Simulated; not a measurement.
# Levels of theory for the phonons of Tl2PtC2 (built on the sites of a database entry of Na2PdC2), part 2 of 2

Which level is worth its cost for the vibrations of Tl2PtC2 (built on the sites of a database entry of Na2PdC2)?

DFT PBEsol, scalar-relativistic, plane waves, PAW (the session's first sound run).

So far, highest optical mode at the zone centre (no LO-TO term) (cm⁻¹): step 5 (phonons at this level, cutoff 420 eV, task phonons by …, PBEsol, PAW) 1812; step 7 (LDA, PAW, cell volume -4.3 %) 1838; step 9 (PBE, PAW, cell volume +8.4 %) 1804.

The structure was built from a prototype and need not be the compound's stable phase.

## 10. Relaxation at the next level, cutoff 500 eV, level r2SCAN, PAW

The meta-GGA r2SCAN uses the kinetic energy density and often gives cells nearer experiment than a GGA. The cell is relaxed at this level first, starting from the base cell; the level goes from PBEsol, PAW to r2SCAN, PAW, with a cutoff of 500 eV.

This step: DFT r2SCAN, scalar-relativistic, plane waves, PAW.

The input, input.yaml:

```yaml
crystal:
  lattice:
    - [4.9100872428, -3.396e-06, 0.0]
    - [-2.4550406804, 4.2522619851, 0.0]
    - [0.0, 0.0, 5.2084405748]
  atoms:
    - { symbol: Tl, position: [0.3333333333, 0.6666666667, 0.7956906155] }
    - { symbol: Tl, position: [0.6666666667, 0.3333333333, 0.2043093845] }
    - { symbol: Pt, position: [0.0, 0.0, 0.0] }
    - { symbol: C, position: [0.0, 0.0, 0.6218750287] }
    - { symbol: C, position: [0.0, 0.0, 0.3781249713] }
kpoints:
  mp_grid: { grid: [9, 9, 8] }
hamiltonian:
  xc: r2scan
scf:
  occupations: { method: methfessel_paxton, width: 0.2 }
output:
  forces: true
  stress: true
  eigenvalues: true
relax:
  adjacent_minimum: "off"
  f_tol: 0.001
  max_steps: 60
  cell: { stress_tol: 0.01 }
```

On the command line:

```sh
dft run input.yaml --threads 8 --pin off --max-ram 14336MiB --backend cpu --events-out ev --progress --plain --runs-dir out
```

Wall time 31 s (8 threads of Arm Neoverse V2, shared host); peak memory 0.98 GiB; 3.9 min of CPU time.

Step by step:

| step | energy less that of the first step (eV) | largest force component (eV/Å) | pressure (GPa) | volume (Å³) |
| --- | --- | --- | --- | --- |
| 1 | 0.0000 | 0.8597 | 1.56 | 108.75 |
| 2 | -0.0340 | 0.0199 | -0.39 | 114.12 |
| 3 | -0.0350 | 0.0104 | -0.05 | 113.36 |
| 4 | -0.0350 | 0.0052 | 0.00 | 113.28 |
| 5 | -0.0350 | 0.0010 | 0.00 | 113.29 |
| 6* | -0.0356 | 0.0012 | 0.00 | 113.29 |
| 7 | -0.0356 | 0.0001 | 0.00 | 113.29 |
| 8* | -0.0356 | 0.0001 | 0.00 | 113.29 |

Relaxation steps marked * repeat the geometry before them on a plane-wave basis chosen anew for their cell, so energy and pressure can jump there.

Forces are held to the 12 operations that the run works with; a distortion that breaks them can't arise in this run.

| conventional cell, symmetrised | before | after | change |
| --- | --- | --- | --- |
| a (Å) | 4.910 | 5.009 | +2.0 % |
| b (Å) | 4.910 | 5.009 | +2.0 % |
| c (Å) | 5.208 | 5.214 | +0.1 % |
| volume (Å³/atom) | 21.75 | 22.66 | +4.2 % |

The atoms that moved most (Å, as changes of fractional coordinates times the final cell):

| atom | dx | dy | dz | length |
| --- | --- | --- | --- | --- |
| Tl2 | 0.000 | 0.000 | 0.044 | 0.044 |
| Tl1 | 0.000 | 0.000 | -0.044 | 0.044 |

Final coordinates:

```cif
data_structure
_symmetry_space_group_name_H-M 'P 1'
_symmetry_Int_Tables_number 1
_cell_length_a 5.0090
_cell_length_b 5.0090
_cell_length_c 5.2137
_cell_angle_alpha 90.000
_cell_angle_beta 90.000
_cell_angle_gamma 120.000
_cell_volume 113.29
loop_
_atom_site_label
_atom_site_type_symbol
_atom_site_fract_x
_atom_site_fract_y
_atom_site_fract_z
_atom_site_occupancy
Tl1 Tl 0.33333 0.66667 0.78716 1
Tl2 Tl 0.66667 0.33333 0.21284 1
Pt3 Pt 0.00000 0.00000 0.00000 1
C4 C 0.00000 0.00000 0.62097 1
C5 C 0.00000 0.00000 0.37903 1
```

The volume is 22.66 Å³/atom, +4.2 % against the base level.

## 11. Phonons at this level, cutoff 500 eV, task phonons by linear response

The input, input.yaml:

```yaml
crystal:
  lattice:
    - [5.0090174285, -3.4644e-06, 0.0]
    - [-2.504505714, 4.3379380733, 0.0]
    - [0.0, 0.0, 5.2137054113]
  atoms:
    - { symbol: Tl, position: [0.3333333333, 0.6666666667, 0.7871579618] }
    - { symbol: Tl, position: [0.6666666667, 0.3333333333, 0.2128420382] }
    - { symbol: Pt, position: [0.0, 0.0, 0.0] }
    - { symbol: C, position: [0.0, 0.0, 0.6209667746] }
    - { symbol: C, position: [0.0, 0.0, 0.3790332254] }
kpoints:
  mp_grid: { grid: [9, 9, 8] }
hamiltonian:
  xc: r2scan
scf:
  occupations: { method: methfessel_paxton, width: 0.2 }
output:
  eigenvalues: true
phonons:
  method: dfpt
```

Run time: 4.7 min. Hardware: 8 threads; peak memory 4.2 GiB.

Patterns of degenerate modes are one choice out of their space. The modes at Γ (shares of kinetic energy by element, %) (negative means imaginary):

| mode | frequency (cm⁻¹) | symmetry | Tl % | Pt % | C % |
| --- | --- | --- | --- | --- | --- |
| 1 | -11.5 | A2u | 35 | 58 | 7 |
| 2 | 0.0 | acoustic | 65 | 31 | 4 |
| 3 | 0.0 | acoustic | 65 | 31 | 4 |
| 4 | 0.0 | acoustic | 65 | 31 | 4 |
| 5 | 43.3 | A1g | 100 | 0 | 0 |
| 6 | 60.7 | Eg | 100 | 0 | 0 |
| 7 | 60.7 | Eg | 100 | 0 | 0 |
| 8 | 74.9 | Eu | 35 | 62 | 4 |
| 9 | 74.9 | Eu | 35 | 62 | 4 |
| 10 | 266.2 | Eu | 0 | 7 | 93 |
| 11 | 266.2 | Eu | 0 | 7 | 93 |
| 12 | 395.9 | Eg | 0 | 0 | 100 |
| 13 | 395.9 | Eg | 0 | 0 | 100 |
| 14 | 561.6 | A2u | 0 | 11 | 89 |
| 15 | 1851.5 | A1g | 0 | 0 | 100 |

The highest optical mode at the zone centre (no LO-TO term) is 1851.5 cm⁻¹, +39.5 cm⁻¹ against the base run, at a volume +4.2 % from the base. Acoustic zeros apart, the lowest mode solved is imaginary, 11.5i cm⁻¹, so the energy falls along it.

## 12. Relaxation at the next level, cutoff 500 eV, level r2SCAN+rVV10, PAW

The meta-GGA r2SCAN uses the kinetic energy density and often gives cells nearer experiment than a GGA. The rVV10 kernel adds long-range dispersion to the meta-GGA, which matters where layers or molecules are weakly bound. The cell is relaxed at this level first, starting from the base cell; the level goes from PBEsol, PAW to r2SCAN+rVV10, PAW, with a cutoff of 500 eV. More than one thing changes, so a shift can't be laid on one alone.

This step: DFT r2SCAN+rVV10, scalar-relativistic, plane waves, PAW.

The input, input.yaml:

```yaml
crystal:
  lattice:
    - [4.9100872428, -3.396e-06, 0.0]
    - [-2.4550406804, 4.2522619851, 0.0]
    - [0.0, 0.0, 5.2084405748]
  atoms:
    - { symbol: Tl, position: [0.3333333333, 0.6666666667, 0.7956906155] }
    - { symbol: Tl, position: [0.6666666667, 0.3333333333, 0.2043093845] }
    - { symbol: Pt, position: [0.0, 0.0, 0.0] }
    - { symbol: C, position: [0.0, 0.0, 0.6218750287] }
    - { symbol: C, position: [0.0, 0.0, 0.3781249713] }
kpoints:
  mp_grid: { grid: [9, 9, 8] }
hamiltonian:
  xc: r2scan
  dispersion: rvv10
scf:
  occupations: { method: methfessel_paxton, width: 0.2 }
output:
  forces: true
  stress: true
  eigenvalues: true
relax:
  adjacent_minimum: "off"
  f_tol: 0.001
  max_steps: 60
  cell: { stress_tol: 0.01 }
```

Run time: 26 s. Hardware: 8 threads; peak memory 1.1 GiB; 3.3 min of CPU time.

Step by step:

| step | energy less that of the first step (eV) | largest force component (eV/Å) | pressure (GPa) | volume (Å³) |
| --- | --- | --- | --- | --- |
| 1 | 0.0000 | 0.7543 | 0.40 | 108.75 |
| 2 | -0.0115 | 0.0611 | -0.19 | 110.26 |
| 3 | -0.0117 | 0.0094 | 0.00 | 109.92 |
| 4 | -0.0117 | 0.0030 | 0.00 | 109.93 |
| 5 | -0.0117 | 0.0001 | 0.00 | 109.93 |
| 6* | -0.0118 | 0.0001 | 0.00 | 109.93 |

Relaxation steps marked * repeat the geometry before them on a plane-wave basis chosen anew for their cell, so energy and pressure can jump there.

Forces are held to the 12 operations that the run works with; a distortion that breaks them can't arise in this run.

| conventional cell, symmetrised | before | after | change |
| --- | --- | --- | --- |
| a (Å) | 4.910 | 4.936 | +0.5 % |
| b (Å) | 4.910 | 4.936 | +0.5 % |
| c (Å) | 5.208 | 5.209 | +0.0 % |
| volume (Å³/atom) | 21.75 | 21.99 | +1.1 % |

The atoms that moved most (Å, as changes of fractional coordinates times the final cell):

| atom | dx | dy | dz | length |
| --- | --- | --- | --- | --- |
| Tl2 | 0.000 | 0.000 | 0.056 | 0.056 |
| Tl1 | 0.000 | 0.000 | -0.056 | 0.056 |

Final coordinates:

```xyz
5
Lattice="4.9364 0.0000 0.0000 -2.4682 4.2750 0.0000 0.0000 0.0000 5.2092" Properties=species:S:1:pos:R:3 pbc="T T T"
Tl    0.0000    2.8500    4.0890
Tl    2.4682    1.4250    1.1202
Pt    0.0000    0.0000    0.0000
C     0.0000    0.0000    3.2352
C     0.0000    0.0000    1.9741
```

The volume is 21.99 Å³/atom, +1.1 % against the base level.

## 13. Phonons at this level, cutoff 500 eV, task phonons by finite displacements

Phonons at this level's own cell. They come from finite displacements.

input.yaml, the sections that differ from step 12:

```yaml
crystal:
  lattice:
    - [4.9363931692, -3.4142e-06, 0.0]
    - [-2.4681936278, 4.2750435947, 0.0]
    - [0.0, 0.0, 5.2092407638]
  atoms:
    - { symbol: Tl, position: [0.3333333333, 0.6666666667, 0.7849498987] }
    - { symbol: Tl, position: [0.6666666667, 0.3333333333, 0.2150501013] }
    - { symbol: Pt, position: [0.0, 0.0, 0.0] }
    - { symbol: C, position: [0.0, 0.0, 0.6210465385] }
    - { symbol: C, position: [0.0, 0.0, 0.3789534615] }
output:
  eigenvalues: true
phonons:
  method: fd
  supercell: [1, 1, 1]
# kpoints, hamiltonian, scf: as in step 12
# relax: removed
```

Wall time 87 s (8 threads); peak memory 1.6 GiB.

The highest optical mode at the zone centre (no LO-TO term) is 1855.9 cm⁻¹, +44.0 cm⁻¹ against the base run, at a volume +1.1 % from the base. Acoustic zeros apart, the lowest mode solved is slightly imaginary, 6.8i cm⁻¹, too near zero to call.

## 14. Relaxation at the next level, cutoff 1142.88 eV, level PBE, NC

PBE is the common GGA; it tends to give cells a little large. Norm-conserving potentials are used, which need a higher cutoff. The cell is relaxed at this level first, starting from the base cell; the level goes from PBEsol, PAW to PBE, NC, with a cutoff of 1143 eV. More than one thing changes, so a shift can't be laid on one alone.

This step: DFT PBE, scalar-relativistic, plane waves, norm-conserving pseudopotentials.

The input, input.yaml:

```yaml
crystal:
  lattice:
    - [4.9100872428, -3.396e-06, 0.0]
    - [-2.4550406804, 4.2522619851, 0.0]
    - [0.0, 0.0, 5.2084405748]
  atoms:
    - { symbol: Tl, position: [0.3333333333, 0.6666666667, 0.7956906155] }
    - { symbol: Tl, position: [0.6666666667, 0.3333333333, 0.2043093845] }
    - { symbol: Pt, position: [0.0, 0.0, 0.0] }
    - { symbol: C, position: [0.0, 0.0, 0.6218750287] }
    - { symbol: C, position: [0.0, 0.0, 0.3781249713] }
kpoints:
  mp_grid: { grid: [9, 9, 8] }
hamiltonian:
  xc: pbe
  pseudopotentials: { kind: nc }
scf:
  occupations: { method: methfessel_paxton, width: 0.2 }
output:
  forces: true
  stress: true
  eigenvalues: true
relax:
  adjacent_minimum: "off"
  f_tol: 0.001
  max_steps: 60
  cell: { stress_tol: 0.01 }
```

It took 2 min on 8 threads; peak memory 1.6 GiB; 16 min of CPU time.

The volume is 23.58 Å³/atom, +8.4 % against the base level.

## 15. Phonons at this level, cutoff 1142.88 eV, task phonons by linear response

input.yaml, the sections that differ from step 14:

```yaml
crystal:
  lattice:
    - [5.099702845, -3.5271e-06, 0.0]
    - [-2.5498483679, 4.4164739791, 0.0]
    - [0.0, 0.0, 5.2353614611]
  atoms:
    - { symbol: Tl, position: [0.3333333333, 0.6666666667, 0.7886355778] }
    - { symbol: Tl, position: [0.6666666667, 0.3333333333, 0.2113644222] }
    - { symbol: Pt, position: [0.0, 0.0, 0.0] }
    - { symbol: C, position: [0.0, 0.0, 0.6213007732] }
    - { symbol: C, position: [0.0, 0.0, 0.3786992268] }
output:
  eigenvalues: true
phonons:
  method: dfpt
# kpoints, hamiltonian, scf: as in step 14
# relax: removed
```

It took 5 min on 8 threads; peak memory 8.4 GiB.

Patterns of degenerate modes are one choice out of their space. Modes at Γ, with each element's share of the kinetic energy (negative means imaginary):

| mode | frequency (cm⁻¹) | symmetry | Tl % | Pt % | C % |
| --- | --- | --- | --- | --- | --- |
| 1 | -9.4 | A2u | 35 | 58 | 7 |
| 2 | 0.0 | acoustic | 65 | 31 | 4 |
| 3 | 0.0 | acoustic | 65 | 31 | 4 |
| 4 | 0.0 | acoustic | 65 | 31 | 4 |
| 5 | 40.8 | A1g | 100 | 0 | 0 |
| 6 | 56.6 | Eg | 100 | 0 | 0 |
| 7 | 56.6 | Eg | 100 | 0 | 0 |
| 8 | 68.3 | Eu | 35 | 61 | 4 |
| 9 | 68.3 | Eu | 35 | 61 | 4 |
| 10 | 252.3 | Eu | 0 | 8 | 92 |
| 11 | 252.3 | Eu | 0 | 8 | 92 |
| 12 | 384.5 | Eg | 0 | 0 | 100 |
| 13 | 384.5 | Eg | 0 | 0 | 100 |
| 14 | 552.6 | A2u | 0 | 11 | 89 |
| 15 | 1807.5 | A1g | 0 | 0 | 100 |

The highest optical mode at the zone centre (no LO-TO term) is 1807.5 cm⁻¹, -4.4 cm⁻¹ against the base run, at a volume +8.4 % from the base. Acoustic zeros apart, the lowest mode solved is slightly imaginary, 9.4i cm⁻¹, too near zero to call.

## 16. Side by side

Times are for 8 threads of Arm Neoverse V2, shared host. The series side by side:

| no. | level | highest optical mode at the zone centre (no LO-TO term) (cm⁻¹) | volume per atom (Å³) | lowest optical zone-centre mode (cm⁻¹) | time | memory (GiB) |
| --- | --- | --- | --- | --- | --- | --- |
| 1 | PBEsol, PAW | 1812 | 21.75 | 11.46 | 52 s | 2.2 |
| 2 | LDA, PAW | 1838 | 20.81 | 16.48 | 51 s | 2.1 |
| 3 | PBE, PAW | 1804 | 23.57 | -9.54 | 54 s | 2.3 |
| 4 | r2SCAN, PAW | 1851 | 22.66 | -11.48 | 4.7 min | 4.2 |
| 5 | r2SCAN+rVV10, PAW | 1856 | 21.99 | -6.83 | 87 s | 1.6 |
| 6 | PBE, NC | 1808 | 23.58 | -9.39 | 5 min | 8.4 |

## 17. The ladder

All rungs together, with their cost.

Cost is the CPU time of the rung's last relaxation and its phonon run, which differ in method or in what they compute, so the costs are not like for like. Ladder, by row:

| level | volume (Å³/atom) | gap on mesh (eV) | highest optical mode at Γ (cm⁻¹) | lowest solved mode, acoustic zeros apart (cm⁻¹) | highest frequency (cm⁻¹) | zero-point energy (eV/cell) | mean ε∞ | core-minutes |
| --- | --- | --- | --- | --- | --- | --- | --- | --- |
| PBEsol, PAW | 21.75 | 0 | 1812 | 11.5 | – | – | – | 7.2 |
| LDA, PAW | 20.8 | 0 | 1838 | 16.5 | – | – | – | 7.9 |
| PBE, PAW | 23.57 | 0 | 1804 | -9.5 | – | – | – | 8.6 |
| r2SCAN, PAW | 22.66 | 0 | 1852 | -11.5 | – | – | – | 40 |
| r2SCAN+rVV10, PAW | 21.99 | 0 | 1856 | -6.8 | – | – | – | 14.6 |
| PBE, NC | 23.58 | 0 | 1808 | -9.4 | – | – | – | 54.9 |

## 18. Summary of results

| Item | Value |
| --- | --- |
| highest optical mode at the zone centre (no LO-TO term), PBEsol, PAW | 1812 cm⁻¹ |
| highest optical mode at the zone centre (no LO-TO term), LDA, PAW | 1838 cm⁻¹ |
| highest optical mode at the zone centre (no LO-TO term), PBE, PAW | 1804 cm⁻¹ |
| highest optical mode at the zone centre (no LO-TO term), r2SCAN, PAW | 1851 cm⁻¹ |
| highest optical mode at the zone centre (no LO-TO term), r2SCAN+rVV10, PAW | 1856 cm⁻¹ |
| highest optical mode at the zone centre (no LO-TO term), PBE, NC | 1808 cm⁻¹ |

**Reading.** Across the rungs the highest optical mode at the zone centre (no LO-TO term) spans 1804 cm⁻¹ (PBE, PAW) to 1856 cm⁻¹ (r2SCAN+rVV10, PAW), a spread of 2.8 % of the base value, while the cell spans 20.81 (LDA, PAW) to 23.58 Å³/atom (PBE, NC). Whether the structure is stable hangs on the level: modes beyond 10i cm⁻¹ appear under r2SCAN, PAW alone. The phonon runs cost from 6.1 min (LDA, PAW) to 39 min (PBE, NC) of CPU time. The rungs differ in method, mesh or in what they compute (field response, Raman tensors), so these times are not like for like. The lowest optical mode at Γ spans -11 cm⁻¹ (r2SCAN, PAW) to 16 cm⁻¹ (LDA, PAW) (negative means imaginary). With no gap, or one that is small against the smearing, the frequencies hang on the k mesh and the smearing, most of all near Kohn anomalies. An optical mode within 15 cm⁻¹ of zero is at the mercy of small errors in the force constants, and even its sign is uncertain. Spin-orbit coupling is left out, which can matter for the heavy elements here. The starting cell was built on a prototype and not taken from a measurement, so the phase need not exist. These are harmonic frequencies at zero temperature: anharmonic shifts, linewidths and thermal expansion are left out.

[Logs are printed without paths, hosts, clocks, repeated set-up lines and the standing remarks that a program may print on its own settings, such as how far it seeks lower states.]

[Hosts, paths, dates, database ids (printed as entryN), source tags and the programs' standing remarks are cut or masked in the printed files.]
